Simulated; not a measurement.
# The 3-layer 2H-WSe2 (2H stacking) between two gates

Aim: screening and gap of the neutral 3-layer 2H-WSe2 (2H stacking) between oppositely charged gates.

Program: an electronic-structure code. Level of theory: plane-wave DFT, PBE-D3(BJ), built-in PAW (set soft_1); PAW set soft_1, in the first sound run; inputs show where later runs differ. Results are calculated unless marked as measured.

This is a report of a sequence of runs, with most program output left out.

### Step 1. The structure

The cell holds 9 atoms: 6 Se and 3 W. Its edges and angles: a = 3.320 Å, b = 3.320 Å, c = 65.821 Å, α = 90.0°, β = 90.0°, γ = 120.0°. Regions: layer 1: 2H-WSe2, 3 atoms (2 Se and 1 W); layer 2: 2H-WSe2, 3 atoms (2 Se and 1 W); layer 3: 2H-WSe2, 3 atoms (2 Se and 1 W). Vacuum lies along c.

### Step 2. Relaxation

The starting cell is a guess, so the in-plane lattice and the atoms are relaxed first, with the slab cut off from its images along the normal.

Contents of input.yaml:

```yaml
crystal:
  lattice:
    - [3.32, 0.0, 0.0]
    - [-1.66, 2.8752043406, 0.0]
    - [0.0, 0.0, 65.8210438029]
  atoms:
    - { symbol: Se, position: [0.3333333333, 0.6666666667, 0.3676635708] }
    - { symbol: W, position: [0.0, 0.0, 0.3960765807] }
    - { symbol: Se, position: [0.3333333333, 0.6666666667, 0.4244895906] }
    - { symbol: Se, position: [0.0, 0.0, 0.4715869901] }
    - { symbol: W, position: [0.3333333333, 0.6666666667, 0.5] }
    - { symbol: Se, position: [0.0, 0.0, 0.5284130099] }
    - { symbol: Se, position: [0.3333333333, 0.6666666667, 0.5755104094] }
    - { symbol: W, position: [0.0, 0.0, 0.6039234193] }
    - { symbol: Se, position: [0.3333333333, 0.6666666667, 0.6323364292] }
  periodic: [true, true, false]
kpoints:
  mp_grid: { grid: [12, 12, 1] }
hamiltonian:
  xc: pbe
  dispersion: d3bj
  pseudopotentials: { kind: paw, paw: { folder: soft_1 } }
scf:
  occupations: { method: fermi_dirac, width: 0.05 }
  convergence: { dr2_threshold: 1.0e-09 }
relax:
  f_tol: 0.004
  max_steps: 90
  cell: {}
output:
  write_potential: true
  write_density: true
  volumetric_format: npy
```

The run is started by

```console
$ dft run input.yaml --threads 4 --pin off --max-ram 16384MiB --backend cpu --events-out ev --progress --plain --runs-dir out
```

Elapsed: 6.3 min, on 4 threads of Arm Neoverse V1, shared host; peak memory 1.8 GiB; 25 min of CPU time.

The steps of the relaxation:

| step | energy less that of the first step (eV) | largest force component (eV/Å) | volume (Å³) |
| --- | --- | --- | --- |
| 1 | 0.0000 | 2.6318 | 628.31 |
| 2 | -1.6960 | 0.1806 | 614.95 |
| 3 | -1.7450 | 0.0693 | 610.22 |
| 4 | -1.7723 | 0.0306 | 614.62 |
| 5 | -1.7732 | 0.0562 | 612.08 |
| 6 | -1.7769 | 0.0051 | 613.78 |
| 7 | -1.7771 | 0.0252 | 613.66 |
| 8 | -1.7771 | 0.0037 | 613.60 |
| 9* | -1.7761 | 0.0039 | 613.60 |
| 10 | -1.7761 | 0.0001 | 613.71 |
| 11* | -1.7761 | 0.0001 | 613.71 |

Relaxation steps marked * repeat the geometry before them on a plane-wave basis chosen anew for their cell, so energy and pressure can jump there.

The run keeps the 12 symmetry operations that it works with, so distortions that break them were not tested.

| cell as run | before | after | change |
| --- | --- | --- | --- |
| a (Å) | 3.320 | 3.281 | -1.2 % |
| b (Å) | 3.320 | 3.281 | -1.2 % |

The atoms that moved most (Å, along periodic axes as changes of fractional coordinates times the final cell, across vacuum about the mean position):

| atom | dx | dy | dz | length |
| --- | --- | --- | --- | --- |
| Se1 | 0.000 | 0.000 | 0.626 | 0.626 |
| Se9 | 0.000 | 0.000 | -0.626 | 0.626 |
| W2 | 0.000 | 0.000 | 0.441 | 0.441 |
| W8 | 0.000 | 0.000 | -0.441 | 0.441 |
| Se3 | 0.000 | 0.000 | 0.256 | 0.256 |
| Se7 | 0.000 | 0.000 | -0.256 | 0.256 |
| Se4 | 0.000 | 0.000 | 0.187 | 0.187 |
| Se6 | 0.000 | 0.000 | -0.187 | 0.187 |

The lattice constant a goes from 3.320 to 3.281 Å.

### Step 3. Gated layer, displacement field 0

The slab is cut off from its images along the normal. Two sheets of opposite charge stand for the gates, so the stack stays neutral in a displacement field; barriers ahead of the sheets keep electrons from leaking to them. The uncharged case sets the zero.

The cell differs from the one that the last finished run ended in (c 65.821 → 63.569 Å).

Contents of input.yaml:

```yaml
crystal:
  lattice:
    - [3.28120757, 0.0, 0.0]
    - [-1.640603785, 2.8416091108, 0.0]
    - [0.0, 0.0, 63.56919829]
  atoms:
    - { symbol: Se, position: [0.3333333333, 0.6666666667, 0.3728220685] }
    - { symbol: W, position: [0.0, 0.0, 0.3993340268] }
    - { symbol: Se, position: [0.3333333333, 0.6666666667, 0.4258353434] }
    - { symbol: Se, position: [0.0, 0.0, 0.47351563] }
    - { symbol: W, position: [0.3333333333, 0.6666666667, 0.5] }
    - { symbol: Se, position: [0.0, 0.0, 0.52648437] }
    - { symbol: Se, position: [0.3333333333, 0.6666666667, 0.5741646566] }
    - { symbol: W, position: [0.0, 0.0, 0.6006659732] }
    - { symbol: Se, position: [0.3333333333, 0.6666666667, 0.6271779315] }
  periodic: [true, true, false]
  symmetry: { detect: true }
kpoints:
  mp_grid: { grid: [24, 24, 1] }
  band_path:
    path: [[0, 0, 0], [0.5, 0, 0], [0.33333333, 0.33333333, 0], [0, 0, 0]]
    npoints: 16
hamiltonian:
  xc: pbe
  dispersion: d3bj
  pseudopotentials: { kind: paw, paw: { folder: soft_1 } }
scf:
  occupations: { method: fermi_dirac, width: 0.02585 }
  convergence: { dr2_threshold: 1.0e-10 }
output:
  forces: true
  eigenvalues: true
  dos: { projected: true, e_range: [-3, 3], de: 0.01 }
  write_potential: true
  write_density: true
  volumetric_format: npy
  elf: true
external_charges:
  - { charge: 0, barrier: 10, axis: 3, height: 43.369, sigma: 0.25 }
  - { charge: 0, barrier: 10, axis: 3, height: 20.2, sigma: 0.25 }
```

Run time: 3.8 min. Hardware: 4 threads; peak memory 3 GiB; 15 min of CPU time.

This step gave:

```yaml
gap_on_the_k_mesh: 1.100 eV
gap_along_the_path: 1.085 eV
smallest_direct_gap_along_the_path: 1.596 eV
gap_the_smaller_of_path_and_mesh: 1.085 eV
potential_beyond_the_upper_barrier_and_gate_less_the_barrier_from_the_fermi_level: 4.266 eV
```

Running mean over a fixed 2.5 Å (it still follows the layers) of the planar mean; beyond a gate it holds the 10 eV model barrier. Table of electron's electrostatic potential energy less the Fermi level by z:

z (Å), electron's electrostatic potential energy less the Fermi level (eV) and a bar from the least value:
```
      5.0       14.3 ##############################
      7.5       14.3 ##############################
     10.0       14.3 ##############################
     12.5       14.3 ##############################
     15.0       14.3 ##############################
     17.5       14.3 ##############################
     20.0       10.1 #########################
     22.5        0.7 #############
     25.0       -9.2 
     27.5       -2.2 #########
     30.0       -3.9 #######
     32.5       -8.7 #
     35.0       -0.6 ###########
     37.5       -8.8 
     40.0       -3.1 ########
     42.5        6.3 ####################
     45.0       14.2 ##############################
     47.5       14.3 ##############################
     50.0       14.3 ##############################
     52.5       14.3 ##############################
     55.0       14.3 ##############################
     57.5       14.3 ##############################
```

The density of states has structure finer than the step of the table below, so its rows give means over 0.2 eV, whole bins alone (the curve runs from -3 to 2.56 eV). Peaks (eV: height): -2.59: 13.5, -1.56: 13.9, -1.42: 16.5, 1.57: 20.3, 1.66: 17.8, 1.78: 15.2, 2.02: 18.3.

The density of states by energy, zero at the Fermi level of the run, which the smearing sets inside the gap; means over each step:

| energy (eV) | density of states (states/eV a cell) |
| --- | --- |
| -2.8 | 11.0 |
| -2.6 | 10.6 |
| -2.4 | 7.63 |
| -2.2 | 7.37 |
| -2.0 | 5.96 |
| -1.8 | 4.81 |
| -1.6 | 9.75 |
| -1.4 | 8.58 |
| -1.2 | 4.53 |
| -1.0 | 2.86 |
| -0.8 | 1.33 |
| -0.6 | 0.283 |
| -0.4 | 0 |
| -0.2 | 0 |
| 0.0 | 0 |
| 0.2 | 0 |
| 0.4 | 0 |
| 0.6 | 0.891 |
| 0.8 | 1.74 |
| 1.0 | 4.62 |
| 1.2 | 6.10 |
| 1.4 | 6.63 |
| 1.6 | 13.6 |
| 1.8 | 13.5 |
| 2.0 | 14.4 |
| 2.2 | 9.17 |
| 2.4 | 7.59 |

Projected DOS per atom over height of the atomic layer and energy from the Fermi level. Layers: Se W Se Se W Se Se W Se from below.

Ten even steps from '_' (0.00 states/eV) to '@' (3.31 states/eV), each cell a mean:
```
..==....--....==..
..**::..++..::**..
::%%::::@@::::%%::
::@@..::@@::..@@::
..==__..==..__==..
__==____--____==__
__..____::____..__
__________________
__________________
__________________
__________________
__________________
__________________
__..____..____..__
__::____::____::__
..==....==....==..
::++....++....++::
..::..........::..
::::::::::::::::::
::::::::::::::::::
------------------
------------------
```
Columns: height of the atomic layer (Å) from 23.7 to 39.9 (not evenly spaced); rows upwards: energy from the Fermi level (eV) from -2.98 to 2.52.

Electronic bands along the path, in eV, zero at the Fermi level of the run, which the smearing sets inside the gap:

| point | band 66 | band 67 | band 68 | band 69 | band 70 | band 71 | band 72 | band 73 |
| --- | --- | --- | --- | --- | --- | --- | --- | --- |
| Γ | -1.91 | -1.43 | -0.80 | -0.52 | 2.18 | 2.18 | 2.20 | 2.20 |
| halfway | -2.17 | -1.79 | -1.71 | -1.70 | 0.94 | 1.21 | 1.54 | 1.55 |
| M | -1.76 | -1.75 | -1.64 | -1.54 | 1.71 | 1.74 | 1.75 | 1.90 |
| halfway | -2.80 | -1.27 | -1.14 | -1.04 | 1.43 | 1.49 | 1.53 | 2.08 |
| K | -3.07 | -0.89 | -0.78 | -0.68 | 0.92 | 0.93 | 0.93 | 1.50 |
| halfway | -2.04 | -1.59 | -1.56 | -1.55 | 0.58 | 0.89 | 1.24 | 1.61 |
| Γ | -1.91 | -1.43 | -0.80 | -0.52 | 2.18 | 2.18 | 2.20 | 2.20 |

Valence density in the ca plane at fractional y = 0.667, with atoms of Se and W within 0.2 Å of it. It is the smooth field of the valence electrons, not physical close to the nuclei.

Ten steps, logarithmic in the rise over the least value, from '0' (0 e/Å³) to '9' (40 e/Å³), each cell a mean:
```
00000000000000000000011122111000000011111111
00000000000000000000001122110000000011111111
00000000000000000001111111111110000011111111
00000000000000000012221111112221000001111233
00000000000000000125642111124652100000013455
00000000000000000138972111127983100000013555
00000000000000000137862111126873100000013555
00000000000000000123432111123432100000112344
00000000000000000011111111111111000001111121
```
Columns run along c (16.0 Å, from fractional 0.26 to 0.51 of the cell), rows up along a (3.3 Å). Atoms in or near the plane, at fractional coordinates: Se at (0.37, 0.33), Se at (0.43, 0.33), W at (0.50, 0.33).

Electrostatic potential energy in the ca plane at fractional y = 0.667, with atoms of Se and W within 0.2 Å of it. With pseudopotentials it is smooth inside the atoms' cores, unlike the true potential.

Ten even steps from '0' (-41 eV) to '9' (10 eV), each cell a mean:
```
99999999999888877777776544567777777765566666
99999999999888877777776533567777777765566777
99999999999888877776666554566667777766566655
99999999999888877754345666654345777777665212
99999999999888877644644666644643677777762000
99999999999888877537963677636973577777751000
99999999999888877636853677635863677777751000
99999999999888877643335666653334677777763000
99999999999888877765556655665556777776666434
```
Columns run along c (16.0 Å, from fractional 0.26 to 0.51 of the cell; values clipped at the 3rd and 97th percentile), rows up along a (3.3 Å). Atoms in or near the plane, at fractional coordinates: Se at (0.37, 0.33), Se at (0.43, 0.33), W at (0.50, 0.33).

ELF in the ca plane at fractional y = 0.667, with atoms of Se and W within 0.2 Å of it. It is the smooth field of the valence electrons, not physical close to the nuclei.

Values, 5 rows by 16 columns, each cell a mean:
```
0.00 0.00 0.00 0.00 0.00 0.02 0.13 0.29 0.22 0.24 0.29 0.14 0.27 0.71 0.58 0.32
0.00 0.00 0.00 0.00 0.01 0.13 0.48 0.59 0.32 0.27 0.58 0.47 0.19 0.62 0.49 0.28
0.00 0.00 0.00 0.00 0.05 0.51 0.84 0.53 0.50 0.40 0.54 0.78 0.19 0.23 0.35 0.59
0.00 0.00 0.00 0.00 0.07 0.58 0.85 0.35 0.49 0.40 0.39 0.76 0.23 0.15 0.38 0.50
0.00 0.00 0.00 0.00 0.02 0.28 0.71 0.71 0.42 0.33 0.69 0.67 0.16 0.48 0.41 0.40
```
Columns run along c (16.0 Å, from fractional 0.26 to 0.51 of the cell), rows up along a (3.3 Å). Atoms in or near the plane, at fractional coordinates: Se at (0.37, 0.33), Se at (0.43, 0.33), W at (0.50, 0.33).

The gap, the smaller of path and mesh, is 1.085 eV.

### Step 4. Gated layer, displacement field 0.905 V/nm

Changes to input.yaml since step 3:

```diff
@@ -32,3 +32,2 @@
   eigenvalues: true
-  dos: { projected: true, e_range: [-3, 3], de: 0.01 }
   write_potential: true
@@ -36,5 +35,6 @@
   volumetric_format: npy
-  elf: true
 external_charges:
   - { charge: 0, barrier: 10, axis: 3, height: 43.369, sigma: 0.25 }
+  - { charge: -0.004662, axis: 3, height: 44.869, sigma: 0.5 }
   - { charge: 0, barrier: 10, axis: 3, height: 20.2, sigma: 0.25 }
+  - { charge: 0.004662, axis: 3, height: 18.7, sigma: 0.5 }
```

Run time: 3.9 min. Hardware: 4 threads; peak memory 2.5 GiB; 15 min of CPU time.

This step gave:

```yaml
gap_on_the_k_mesh: 1.086 eV
gap_along_the_path: 1.071 eV
smallest_direct_gap_along_the_path: 1.512 eV
gap_the_smaller_of_path_and_mesh: 1.071 eV
potential_beyond_the_upper_barrier_and_gate_less_the_barrier_from_the_fermi_level: 4.693 eV
```

Electronic bands along the path, in eV, zero at the Fermi level of the run, which the smearing sets inside the gap:

| point | band 66 | band 67 | band 68 | band 69 | band 70 | band 71 | band 72 | band 73 |
| --- | --- | --- | --- | --- | --- | --- | --- | --- |
| Γ | -1.85 | -1.43 | -0.80 | -0.52 | 2.14 | 2.14 | 2.20 | 2.20 |
| halfway | -2.16 | -1.82 | -1.73 | -1.65 | 0.93 | 1.21 | 1.52 | 1.56 |
| M | -1.78 | -1.71 | -1.65 | -1.51 | 1.66 | 1.73 | 1.81 | 1.89 |
| halfway | -2.79 | -1.29 | -1.15 | -1.02 | 1.40 | 1.48 | 1.58 | 2.07 |
| K | -3.04 | -0.91 | -0.78 | -0.65 | 0.86 | 0.92 | 1.00 | 1.49 |
| halfway | -2.00 | -1.63 | -1.57 | -1.49 | 0.57 | 0.89 | 1.25 | 1.59 |
| Γ | -1.85 | -1.43 | -0.80 | -0.52 | 2.14 | 2.14 | 2.20 | 2.20 |

The gap, the smaller of path and mesh, is 1.071 eV.

### Step 5. Gated layer, displacement field 1.81 V/nm

Changes to input.yaml since step 4:

```diff
@@ -37,4 +37,4 @@
   - { charge: 0, barrier: 10, axis: 3, height: 43.369, sigma: 0.25 }
-  - { charge: -0.004662, axis: 3, height: 44.869, sigma: 0.5 }
+  - { charge: -0.009324, axis: 3, height: 44.869, sigma: 0.5 }
   - { charge: 0, barrier: 10, axis: 3, height: 20.2, sigma: 0.25 }
-  - { charge: 0.004662, axis: 3, height: 18.7, sigma: 0.5 }
+  - { charge: 0.009324, axis: 3, height: 18.7, sigma: 0.5 }
```

The job ended after 4 min (4 threads; peak memory 2.5 GiB; 16 min of CPU time).

The electronic bands at the labelled points (eV, zero at the Fermi level of the run, which the smearing sets inside the gap):

| point | band 66 | band 67 | band 68 | band 69 | band 70 | band 71 | band 72 | band 73 |
| --- | --- | --- | --- | --- | --- | --- | --- | --- |
| Γ | -1.78 | -1.43 | -0.81 | -0.50 | 2.08 | 2.08 | 2.18 | 2.18 |
| halfway | -2.13 | -1.88 | -1.74 | -1.58 | 0.90 | 1.22 | 1.48 | 1.57 |
| M | -1.82 | -1.65 | -1.64 | -1.46 | 1.59 | 1.73 | 1.85 | 1.88 |
| halfway | -2.75 | -1.33 | -1.16 | -0.96 | 1.34 | 1.48 | 1.64 | 2.04 |
| K | -2.98 | -0.95 | -0.79 | -0.60 | 0.79 | 0.92 | 1.08 | 1.48 |
| halfway | -1.94 | -1.70 | -1.57 | -1.41 | 0.55 | 0.89 | 1.26 | 1.55 |
| Γ | -1.78 | -1.43 | -0.81 | -0.50 | 2.08 | 2.08 | 2.18 | 2.18 |

The gap, the smaller of path and mesh, is 1.032 eV.

### Step 6. Gated layer, displacement field 2.71 V/nm

Changes to input.yaml since step 5:

```diff
@@ -37,4 +37,4 @@
   - { charge: 0, barrier: 10, axis: 3, height: 43.369, sigma: 0.25 }
-  - { charge: -0.009324, axis: 3, height: 44.869, sigma: 0.5 }
+  - { charge: -0.013986, axis: 3, height: 44.869, sigma: 0.5 }
   - { charge: 0, barrier: 10, axis: 3, height: 20.2, sigma: 0.25 }
-  - { charge: 0.009324, axis: 3, height: 18.7, sigma: 0.5 }
+  - { charge: 0.013986, axis: 3, height: 18.7, sigma: 0.5 }
```

It took 4 min on 4 threads; peak memory 2.6 GiB; 16 min of CPU time.

The electronic bands at the labelled points (eV, zero at the Fermi level of the run, which the smearing sets inside the gap):

| point | band 66 | band 67 | band 68 | band 69 | band 70 | band 71 | band 72 | band 73 |
| --- | --- | --- | --- | --- | --- | --- | --- | --- |
| Γ | -1.70 | -1.43 | -0.81 | -0.47 | 2.01 | 2.01 | 2.13 | 2.13 |
| halfway | -2.06 | -1.93 | -1.73 | -1.51 | 0.86 | 1.23 | 1.42 | 1.58 |
| M | -1.82 | -1.66 | -1.57 | -1.39 | 1.53 | 1.73 | 1.80 | 1.96 |
| halfway | -2.70 | -1.39 | -1.16 | -0.90 | 1.27 | 1.48 | 1.71 | 2.00 |
| K | -2.92 | -1.01 | -0.79 | -0.53 | 0.72 | 0.92 | 1.15 | 1.46 |
| halfway | -1.87 | -1.77 | -1.57 | -1.34 | 0.52 | 0.90 | 1.28 | 1.49 |
| Γ | -1.70 | -1.43 | -0.81 | -0.47 | 2.01 | 2.01 | 2.13 | 2.13 |

The gap, the smaller of path and mesh, is 0.972 eV.

### Step 7. Gated layer, displacement field 3.62 V/nm

Changes to input.yaml since step 6:

```diff
@@ -32,2 +32,3 @@
   eigenvalues: true
+  dos: { projected: true, e_range: [-3, 3], de: 0.01 }
   write_potential: true
@@ -35,6 +36,7 @@
   volumetric_format: npy
+  elf: true
 external_charges:
   - { charge: 0, barrier: 10, axis: 3, height: 43.369, sigma: 0.25 }
-  - { charge: -0.013986, axis: 3, height: 44.869, sigma: 0.5 }
+  - { charge: -0.018648, axis: 3, height: 44.869, sigma: 0.5 }
   - { charge: 0, barrier: 10, axis: 3, height: 20.2, sigma: 0.25 }
-  - { charge: 0.013986, axis: 3, height: 18.7, sigma: 0.5 }
+  - { charge: 0.018648, axis: 3, height: 18.7, sigma: 0.5 }
```

Run time: 4.2 min. Hardware: 4 threads; peak memory 3 GiB.

The gap, the smaller of path and mesh, is 0.896 eV.

### Step 8. Gated layer, displacement field -1.81 V/nm

Changes to input.yaml since step 7:

```diff
@@ -39,4 +39,4 @@
   - { charge: 0, barrier: 10, axis: 3, height: 43.369, sigma: 0.25 }
-  - { charge: -0.018648, axis: 3, height: 44.869, sigma: 0.5 }
+  - { charge: 0.009324, axis: 3, height: 44.869, sigma: 0.5 }
   - { charge: 0, barrier: 10, axis: 3, height: 20.2, sigma: 0.25 }
-  - { charge: 0.018648, axis: 3, height: 18.7, sigma: 0.5 }
+  - { charge: -0.009324, axis: 3, height: 18.7, sigma: 0.5 }
```

The job ended after 4 min (4 threads; peak memory 3 GiB).

The gap, the smaller of path and mesh, is 1.032 eV.

### Step 9. The series together

This step: plane-wave DFT, PBE-D3(BJ), built-in PAW (set soft_1); response to a displacement field between two gates; PAW set soft_1.

The potential behind each gate is read from every run and counted from the uncharged case.

Numbers from this step:

```yaml
electrostatic_distance_between_the_gates: 9.408 Å
geometric_distance_between_the_gates: 26.17 Å
```

Electron's potential behind the upper gate less behind the lower, less the value without field. Table of step of the electron's potential energy between the gates by displacement field D/eps0:

| displacement field D/eps0 (V/nm) | step of the electron's potential energy between the gates (eV) |
| --- | --- |
| -1.81 | -1.70 |
| 0.00 | 0 |
| 0.90 | 0.852 |
| 1.81 | 1.70 |
| 2.71 | 2.55 |
| 3.62 | 3.40 |

The smaller of the gaps on the path and on the k-mesh, counted as 0 under 0.03 eV. The gap by displacement field D/eps0:

| displacement field D/eps0 (V/nm) | gap (eV) |
| --- | --- |
| -1.81 | 1.03 |
| 0.00 | 1.09 |
| 0.90 | 1.07 |
| 1.81 | 1.03 |
| 2.71 | 0.972 |
| 3.62 | 0.896 |

By hand: 3.62 V/nm over the 26.17 Å between the sheets would give 9.47 V in vacuum; the run has 3.40 V, as over 9.41 Å.

(Continued in part 2 of 2.)

[Logs are printed without paths, hosts, clocks, repeated set-up lines and the standing remarks that a program may print on its own settings, such as how far it seeks lower states.]

[Hosts, paths, dates, database ids (printed as entryN), source tags and the programs' standing remarks are cut or masked in the printed files.]

[Maps of the electrostatic potential energy from the program leave out the sawtooth potential of an applied field or a dipole correction, so their vacuum need not be flat; planar profiles and work functions include it.]
